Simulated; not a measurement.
# Moving the knobs of a GW run on Si2MoN4 (MoSi2N4-type monolayer)

Aim: change settings of a G0W0 run on Si2MoN4 (MoSi2N4-type monolayer) and see what moves.

Calculated with an electronic-structure code; G0W0 on PBEsol, plane waves, PAW.

Report form: the programs' logs are mostly left out.

In doubt: GW ran without a cut-off Coulomb interaction for the vacuum (step 4), so the values of those runs are not to be relied on.

**1. The starting structure**

The cell holds 7 atoms: 1 Mo, 4 N and 2 Si. Its edges and angles: a = 2.890 Å, b = 2.890 Å, c = 37.100 Å, α = 90.0°, β = 90.0°, γ = 120.0°. Vacuum lies along c.

Structure file:

```xyz
7
Lattice="2.8899 0.0000 0.0000 -1.4449 2.5027 0.0000 0.0000 0.0000 37.1000" Properties=species:S:1:pos:R:3
Mo    0.0000    0.0000   18.5500
N     0.0000    1.6685   19.7854
N     0.0000    1.6685   17.3146
Si    0.0000    1.6685   21.5255
Si    0.0000    1.6685   15.5745
N     1.4449    0.8342   22.0341
N     1.4449    0.8342   15.0659
```

The structure was relaxed with PBEsol. The runs that relaxed it are not among those shown. The default PAW set here is soft_2. Its files were made with PBE. The Coulomb interaction is cut off across the vacuum.

**2. The base run: 6×6×1 mesh, 326 empty bands, screening to 66 eV**

G0W0 replaces the xc potential by the self-energy, built once from these orbitals. Only a window of levels is corrected, while the sums run over the empty bands that the input names.

File input.yaml:

```yaml
crystal:
  lattice:
    - [2.8898995582, 0.0, 0.0]
    - [-1.4449497791, 2.5027264318, 0.0]
    - [0.0, 0.0, 37.1]
  atoms:
    - { symbol: Mo, position: [0.0, 0.0, 0.5] }
    - { symbol: "N", position: [0.3333333333, 0.6666666667, 0.5332982287] }
    - { symbol: "N", position: [0.3333333333, 0.6666666667, 0.4667017713] }
    - { symbol: Si, position: [0.3333333333, 0.6666666667, 0.5802011075] }
    - { symbol: Si, position: [0.3333333333, 0.6666666667, 0.4197988925] }
    - { symbol: "N", position: [0.6666666667, 0.3333333333, 0.5939103712] }
    - { symbol: "N", position: [0.6666666667, 0.3333333333, 0.4060896288] }
  periodic: [true, true, false]
kpoints:
  mp_grid: { grid: [6, 6, 1] }
hamiltonian:
  xc: pbesol
scf:
  occupations: { method: fixed }
gw:
  n_empty_bands: 326
  ecut_chi: 66.0
  qp_bands: [v2, c2]
  qp_kpoints: band_edges
  screening: { model: contour_deformation }
```

Command:

```bash
dft run input.yaml --threads 3 --pin off --max-ram 92160MiB --backend cuda --events-out ev --progress --plain --runs-dir out --devices 1 --max-vram 13GiB
```

It took 14 s on 1 × NVIDIA H100 80GB HBM3 (shared by 6 runs) with 3 threads of AMD EPYC 7R13 (Zen 3), shared host; peak memory 1.5 GiB.

Numbers from this step:

```yaml
bands_summed: 347
plane_waves_in_the_screening_matrix: 283
q_points_in_the_mesh: 36
g0w0_gap_on_the_mesh: 2.617 eV
k_of_the_valence_top: 0, 0, 0
k_of_the_conduction_bottom: 0.3333, 0.3333, 0
starting_gap_on_the_mesh: 1.728 eV
z_at_the_valence_top: 0.7576
z_at_the_conduction_bottom: 0.7531
least_direct_g0w0_gap_on_the_computed_points: 2.937 eV
```

The gap on the mesh goes from 1.73 eV to 2.62 eV, a correction of +0.89 eV. Between the two edge states, bare exchange in place of the xc potential would open the gap by 5.42 eV, and correlation takes back 4.53 eV.

**3. Variant: taller cell**

The cell differs from the one that the last finished run ended in (c 37.100 → 49.100 Å).

File input.yaml:

```yaml
crystal:
  lattice:
    - [2.8898995582, 0.0, 0.0]
    - [-1.4449497791, 2.5027264318, 0.0]
    - [0.0, 0.0, 49.1]
  atoms:
    - { symbol: Mo, position: [0.0, 0.0, 0.5] }
    - { symbol: "N", position: [0.3333333333, 0.6666666667, 0.5251601687] }
    - { symbol: "N", position: [0.3333333333, 0.6666666667, 0.4748398313] }
    - { symbol: Si, position: [0.3333333333, 0.6666666667, 0.5606000221] }
    - { symbol: Si, position: [0.3333333333, 0.6666666667, 0.4393999779] }
    - { symbol: "N", position: [0.6666666667, 0.3333333333, 0.570958753] }
    - { symbol: "N", position: [0.6666666667, 0.3333333333, 0.429041247] }
  periodic: [true, true, false]
kpoints:
  mp_grid: { grid: [6, 6, 1] }
hamiltonian:
  xc: pbesol
scf:
  occupations: { method: fixed }
gw:
  n_empty_bands: 432
  ecut_chi: 66.0
  qp_bands: [v2, c2]
  qp_kpoints: band_edges
  screening: { model: contour_deformation }
```

The job ended after 61 s (1 × NVIDIA H100 80GB HBM3 (shared by 6 runs) with 3 threads; peak memory 1.8 GiB).

The G0W0 gap on the mesh is 2.616 eV.

Against the base:

| setting | base | variant |
| --- | --- | --- |
| empty bands | 326 | 432 |
| cell height (Å) | 37.1 | 49.1 |

| quantity | variant | base |
| --- | --- | --- |
| starting gap on the mesh | 1.728 | 1.728 |
| G0W0 gap on the mesh | 2.616 | 2.617 |
| least direct G0W0 gap on the computed points | 2.937 | 2.937 |
| Z at the valence top | 0.758 | 0.758 |
| Z at the conduction bottom | 0.753 | 0.753 |

**4. Variant: repeated sheets, Coulomb interaction not cut**

The cell differs from the one that the last finished run ended in (c 49.100 → 31.000 Å).

File input.yaml:

```yaml
crystal:
  lattice:
    - [2.8898995582, 0.0, 0.0]
    - [-1.4449497791, 2.5027264318, 0.0]
    - [0.0, 0.0, 31.0]
  atoms:
    - { symbol: Mo, position: [0.0, 0.0, 0.5] }
    - { symbol: "N", position: [0.3333333333, 0.6666666667, 0.5398504608] }
    - { symbol: "N", position: [0.3333333333, 0.6666666667, 0.4601495392] }
    - { symbol: Si, position: [0.3333333333, 0.6666666667, 0.5959826157] }
    - { symbol: Si, position: [0.3333333333, 0.6666666667, 0.4040173843] }
    - { symbol: "N", position: [0.6666666667, 0.3333333333, 0.6123895088] }
    - { symbol: "N", position: [0.6666666667, 0.3333333333, 0.3876104912] }
  periodic: [true, true, true]
kpoints:
  mp_grid: { grid: [6, 6, 1] }
hamiltonian:
  xc: pbesol
scf:
  occupations: { method: fixed }
gw:
  n_empty_bands: 272
  ecut_chi: 66.0
  qp_bands: [v2, c2]
  qp_kpoints: band_edges
  screening: { model: contour_deformation }
```

The job ended after 18 s (1 × NVIDIA H100 80GB HBM3 (shared by 6 runs) with 3 threads; peak memory 1.3 GiB).

Against the base:

| setting | base | variant |
| --- | --- | --- |
| empty bands | 326 | 272 |
| cell height (Å) | 37.1 | 31.0 |
| Coulomb cut-off | across the vacuum | none |

| quantity | variant | base |
| --- | --- | --- |
| starting gap on the mesh | 1.728 | 1.728 |
| G0W0 gap on the mesh | 2.559 | 2.617 |
| least direct G0W0 gap on the computed points | 2.875 | 2.937 |
| Z at the valence top | 0.757 | 0.758 |
| Z at the conduction bottom | 0.753 | 0.753 |

**5. What came out**

* base: 2.62 eV, 14 s
* taller cell: 2.62 eV, 61 s
* repeated sheets, Coulomb interaction not cut: 2.56 eV, 18 s

Taller cell: the gap moves by −0.001 eV and the time by a factor of 4.4. The variant differs from the base in empty bands and cell height together, so the change can't be laid to one of them. Repeated sheets, Coulomb interaction not cut: the gap moves by −0.06 eV; such settings are too crude to quote. The variant differs from the base in empty bands, cell height and Coulomb cut-off together, so the change can't be laid to one of them. All runs here use a coarse mesh and modest cutoffs; they test settings and are not final values. The mesh in the plane is coarse for a sheet; gap and any exciton binding can still move on denser ones. The many-body steps are scalar-relativistic: spin-orbit coupling is not in them.

[Paths, hosts, dates, memory and timing lines, banners, echoed tables and standing remarks are left out of the program output.]

[Logs are printed without paths, hosts, clocks, repeated set-up lines and the standing remarks that a program may print on its own settings, such as how far it seeks lower states.]

[Runs of the session that timed out or met a known fault of the program may be left out.]

[Cells called generated may have been cut or substituted from an entry of the Crystallography Open Database or the Materials Project.]

[Hosts, paths, dates, database ids (printed as entryN), source tags and the programs' standing remarks are cut or masked in the printed files.]
